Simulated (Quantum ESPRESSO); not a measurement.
# In2Te2, 1 layer: a series in biaxial strain, part 3 of 7

Aim: how the results for In2Te2, 1 layer change with biaxial strain.

Quantum ESPRESSO 7.5; plane-wave DFT, PBE, GBRV ultrasoft pseudopotentials.

So far. Step 2 (Relaxing cell and ions of the reference):  The last row is no step: it is a fresh SCF in the final cell with a new plane-wave basis, +1 meV from the row before. Step 3 (Relaxing the ions, -4 %): The relaxation lowers the energy by 13 meV an atom.

## 4. SCF with pw.x, -4 %

The self-consistent run of this member.

m0.scf.in reads:

```
&control
  prefix = 'm0.scf'
  outdir = './out'
  pseudo_dir = './pseudo'
  calculation = 'scf'
  tprnfor = .true.
/
&system
  ibrav = 0
  nat = 4
  ntyp = 2
  ecutwfc = 40
  ecutrho = 200
  occupations = 'smearing'
  smearing = 'fd'
  degauss = 0.002
  nbnd = 23
/
&electrons
  conv_thr = 1e-09
  mixing_beta = 0.4
  electron_maxstep = 120
  mixing_mode = 'plain'
/
ATOMIC_SPECIES
  Te  127.6000  te_pbe_v1.uspp.F.UPF
  In  114.8180  in_pbe_v1.4.uspp.F.UPF
CELL_PARAMETERS angstrom
  4.20171493536000 0.00000000000000 0.00000000000000
  -2.10085746816000 3.63879187392000 0.00000000000000
  0.00000000000000 0.00000000000000 20.29933350300000
ATOMIC_POSITIONS crystal
  Te  0.333333333300 0.666666666700 0.357843597100
  In  0.000000000000 0.000000000000 0.430838735200
  In  0.000000000000 0.000000000000 0.569161264800
  Te  0.333333333300 0.666666666700 0.642156402900
K_POINTS automatic
  12 12 1 0 0 0
```

On the command line:

```console
$ OMP_NUM_THREADS=1 mpirun -n 8 pw.x -nk 8 -in m0.scf.in > m0.scf.out
```

The log of the run:

```text
[banner, memory and clock lines left out]
Program PWSCF v.7.5 starts
[citation notice left out]

[...]
Message from routine setup:
[...]
bravais-lattice index     =            0
     lattice parameter (alat)  =       7.9401  a.u.
     unit-cell volume          =    2094.4123 (a.u.)^3
     number of atoms/cell      =            4
     number of atomic types    =            2
     number of electrons       =        38.00
     number of Kohn-Sham states=           23
     kinetic-energy cutoff     =      40.0000  Ry
     charge density cutoff     =     200.0000  Ry
     scf convergence threshold =      1.0E-09
     mixing beta               =       0.4000
     number of iterations used =            8  plain     mixing
     Exchange-correlation=  SLA  PW   PBX  PBC
                           (   1   4   3   4   0   0   0)

[...]
PseudoPot. # 1 for Te read from file:
     ./pseudo/te_pbe_v1.uspp.F.UPF
     Pseudo is Ultrasoft + core correction, Zval =  6.0
     Generated by new atomic code, or converted to UPF format
     Using radial grid of  891 points,  5 beta functions with:
                l(1) =   0
                l(2) =   0
                l(3) =   1
                l(4) =   1
                l(5) =   2
     Q(r) pseudized with  6 coefficients,  rinner =    1.800   1.800   1.800
                                                       1.800   1.800

     PseudoPot. # 2 for In read from file:
     ./pseudo/in_pbe_v1.4.uspp.F.UPF
     Pseudo is Ultrasoft + core correction, Zval = 13.0
     Generated by new atomic code, or converted to UPF format
     Using radial grid of  889 points,  6 beta functions with:
                l(1) =   0
                l(2) =   0
                l(3) =   1
                l(4) =   1
                l(5) =   2
                l(6) =   2
     Q(r) pseudized with  6 coefficients,  rinner =    1.400   1.400   1.400
                                                       1.400   1.400

     atomic species   valence    mass     pseudopotential
     Te                6.00   127.60000     Te( 1.00)
     In               13.00   114.81800     In( 1.00)

     12 Sym. Ops. (no inversion) found

[...]
number of k points=    19  Fermi-Dirac smearing, width (Ry)=  0.0020
[...]
Dense  grid:    99839 G-vectors     FFT dimensions: (  36,  36, 180)

     Smooth grid:    71363 G-vectors     FFT dimensions: (  32,  32, 160)

     Initial potential from superposition of free atoms

     starting charge      34.9996, renormalised to      38.0000

     negative rho (up, down):  2.617E-04 0.000E+00
     Starting wfcs are   26 randomized atomic wfcs

     per-process dynamical memory:    74.5 Mb

     Self-consistent Calculation

     iteration #  1     ecut=    40.00 Ry     beta= 0.40
     Davidson diagonalization with overlap
     ethr =  1.00E-02,  avg # of iterations =  3.1

     negative rho (up, down):  1.471E-04 0.000E+00

     total energy              =    -319.09743738 Ry
     estimated scf accuracy    <       4.32192547 Ry

     iteration #  2     ecut=    40.00 Ry     beta= 0.40
[...]
negative rho (up, down):  1.185E-04 0.000E+00

[...]
total energy              =    -319.91505638 Ry
     estimated scf accuracy    <       0.39433096 Ry

     iteration #  3     ecut=    40.00 Ry     beta= 0.40
[...]
negative rho (up, down):  1.344E-04 0.000E+00

[...]
total energy              =    -320.00533055 Ry
     estimated scf accuracy    <       0.27532870 Ry

     iteration #  4     ecut=    40.00 Ry     beta= 0.40
[...]
negative rho (up, down):  1.575E-04 0.000E+00

[...]
total energy              =    -320.04145935 Ry
     estimated scf accuracy    <       0.00822518 Ry

     iteration #  5     ecut=    40.00 Ry     beta= 0.40
[...]
negative rho (up, down):  1.208E-04 0.000E+00

[...]
total energy              =    -320.04296862 Ry
     estimated scf accuracy    <       0.00037229 Ry

     iteration #  6     ecut=    40.00 Ry     beta= 0.40
[...]
negative rho (up, down):  1.072E-04 0.000E+00

[...]
total energy              =    -320.04304424 Ry
     estimated scf accuracy    <       0.00003541 Ry

[...]
iteration #  9     ecut=    40.00 Ry     beta= 0.40
[...]
negative rho (up, down):  9.159E-05 0.000E+00

[...]
total energy              =    -320.04305853 Ry
     estimated scf accuracy    <       0.00000036 Ry

     iteration # 10     ecut=    40.00 Ry     beta= 0.40
[...]
negative rho (up, down):  9.093E-05 0.000E+00

[...]
total energy              =    -320.04305866 Ry
     estimated scf accuracy    <          7.4E-09 Ry

     iteration # 11     ecut=    40.00 Ry     beta= 0.40
[...]
negative rho (up, down):  9.069E-05 0.000E+00

[...]
total energy              =    -320.04305867 Ry
     estimated scf accuracy    <          5.3E-09 Ry

     iteration # 12     ecut=    40.00 Ry     beta= 0.40
[...]
negative rho (up, down):  9.060E-05 0.000E+00

[...]
End of self-consistent calculation

          k = 0.0000 0.0000 0.0000 (  8771 PWs)   bands (ev):

   -14.7552 -14.5928 -14.5928 -14.5120 -14.5120 -14.5037 -14.5037 -14.3502
   -14.3502 -14.2412 -11.6768 -11.5675  -5.8555  -3.7605  -0.8565  -0.5905
    -0.5905  -0.4928  -0.4928   1.3024   2.2914   3.6391   3.6391

          k = 0.0000 0.0962 0.0000 (  8850 PWs)   bands (ev):

   -14.7540 -14.6010 -14.5928 -14.5132 -14.5093 -14.5091 -14.5007 -14.3555
   -14.3509 -14.2373 -11.6155 -11.5074  -5.8216  -3.7572  -1.1085  -0.9850
    -0.7940  -0.6987  -0.5883   1.6549   2.6701   3.3580   3.7342

[...]
the Fermi energy is     0.2348 ev

!    total energy              =    -320.04305866 Ry
     estimated scf accuracy    <          2.5E-10 Ry
     smearing contrib. (-TS)   =      -0.00000000 Ry
     internal energy E=F+TS    =    -320.04305866 Ry

     The total energy is F=E-TS. E is the sum of the following terms:
     one-electron contribution =   -1009.15280901 Ry
     hartree contribution      =     519.91999117 Ry
     xc contribution           =    -104.45049350 Ry
     ewald contribution        =     273.64025268 Ry

     convergence has been achieved in  12 iterations

     negative rho (up, down):  9.060E-05 0.000E+00

     Forces acting on atoms (cartesian axes, Ry/au):

     atom    1 type  1   force =     0.00000000   -0.00000000    0.00003484
     atom    2 type  2   force =     0.00000000   -0.00000000   -0.00001111
     atom    3 type  2   force =    -0.00000000   -0.00000000    0.00001111
     atom    4 type  1   force =     0.00000000   -0.00000000   -0.00003484

     Total force =     0.000052     Total SCF correction =     0.000068
     SCF correction compared to forces is large: reduce conv_thr to get better values

[...]
```

Wall time 16 s (8 MPI ranks of Arm Neoverse V1, shared host); peak memory 1 GiB; 2.2 min of CPU time.

Read from the output:

```
free energy                          : -4354.4076 eV
Fermi energy                         : 0.2348 eV
valence top, on the run's zero       : -0.4928 eV
conduction bottom, on the run's zero : 1.003 eV
gap by band count                    : 1.496 eV
```

## 5. Potential by pp.x, -4 %

plot_num = 11 writes the bare and Hartree potential, from which vacuum levels or, in a crystal, the mean potential are read.

m0.pot.in reads:

```
&inputpp
  prefix = 'm0.scf'
  outdir = './out'
  filplot = 'm0.pot.dat'
  plot_num = 11
/
```

On the command line:

```console
$ OMP_NUM_THREADS=1 mpirun -n 8 pp.x -in m0.pot.in > m0.pot.out
```

The log of the run:

```text
[banner, memory and clock lines left out]
Program POST-PROC v.7.5 starts

          URL

     ./out/m0.scf.save/

     IMPORTANT: XC functional enforced from input :
     Exchange-correlation= PBE
                           (   1   4   3   4   0   0   0)
     Any further DFT definition will be discarded
     Please, verify this is what you really want

     negative rho (up, down):  9.060E-05 0.000E+00

     Calling punch_plot, plot_num =  11
     Writing data to file  m0.pot.dat
     Message from routine chdens:
     namelist plot not found or invalid, exiting
```

It took 0.94 s on 8 MPI ranks; peak memory 0.09 GiB; 6.8 s of CPU time.

Read from the output:

| Quantity | Value |
| --- | --- |
| slope of the potential above | 1.98e-4 eV/Å |
| upper vacuum line continued to the top atoms, over the valence top | 5.309 eV |
| slope of the potential below | -1.28e-4 eV/Å |
| lower vacuum line continued to the bottom atoms, over the valence top | 5.309 eV |
| vacuum level at the upper face over the valence top of the mesh | 5.310 eV |
| vacuum level at the lower face over the valence top of the mesh | 5.310 eV |

Electrostatic potential energy of an electron; zero at the highest filled level of the SCF mesh. Potential energy, planar mean against z:

| z (Å) | potential energy, planar mean (eV) |
| --- | --- |
| 0.0 | 5.31 |
| 0.5 | 5.31 |
| 1.0 | 5.31 |
| 1.5 | 5.31 |
| 2.0 | 5.31 |
| 2.5 | 5.31 |
| 3.0 | 5.31 |
| 3.5 | 5.31 |
| 4.0 | 5.30 |
| 4.5 | 5.29 |
| 5.0 | 5.22 |
| 5.5 | 4.96 |
| 6.0 | 3.89 |
| 6.5 | 3.63 |
| 7.0 | 14.4 |
| 7.5 | 13.9 |
| 8.0 | -1.40 |
| 8.5 | -7.81 |
| 9.0 | -6.99 |
| 9.5 | -0.935 |
| 10.0 | 2.80 |
| 10.5 | 2.02 |
| 11.0 | -3.57 |
| 11.5 | -8.20 |
| 12.0 | -6.61 |
| 12.5 | 5.25 |
| 13.0 | 16.5 |
| 13.5 | 9.97 |
| 14.0 | 2.49 |
| 14.5 | 4.49 |
| 15.0 | 5.11 |
| 15.5 | 5.26 |
| 16.0 | 5.30 |
| 16.5 | 5.31 |
| 17.0 | 5.31 |
| 17.5 | 5.31 |
| 18.0 | 5.31 |
| 18.5 | 5.31 |
| 19.0 | 5.31 |
| 19.5 | 5.31 |
| 20.0 | 5.31 |

[end of part 3 of 7]

[Logs are printed without paths, hosts, clocks, repeated set-up lines and the standing remarks that a program may print on its own settings, such as how far it seeks lower states.]

[Hosts, paths, dates, database ids (printed as entryN), source tags and the programs' standing remarks are cut or masked in the printed files.]

[Maps of the electrostatic potential energy from the unnamed code leave out the sawtooth potential of an applied field or a dipole correction, so their vacuum need not be flat; planar profiles and work functions include it.]
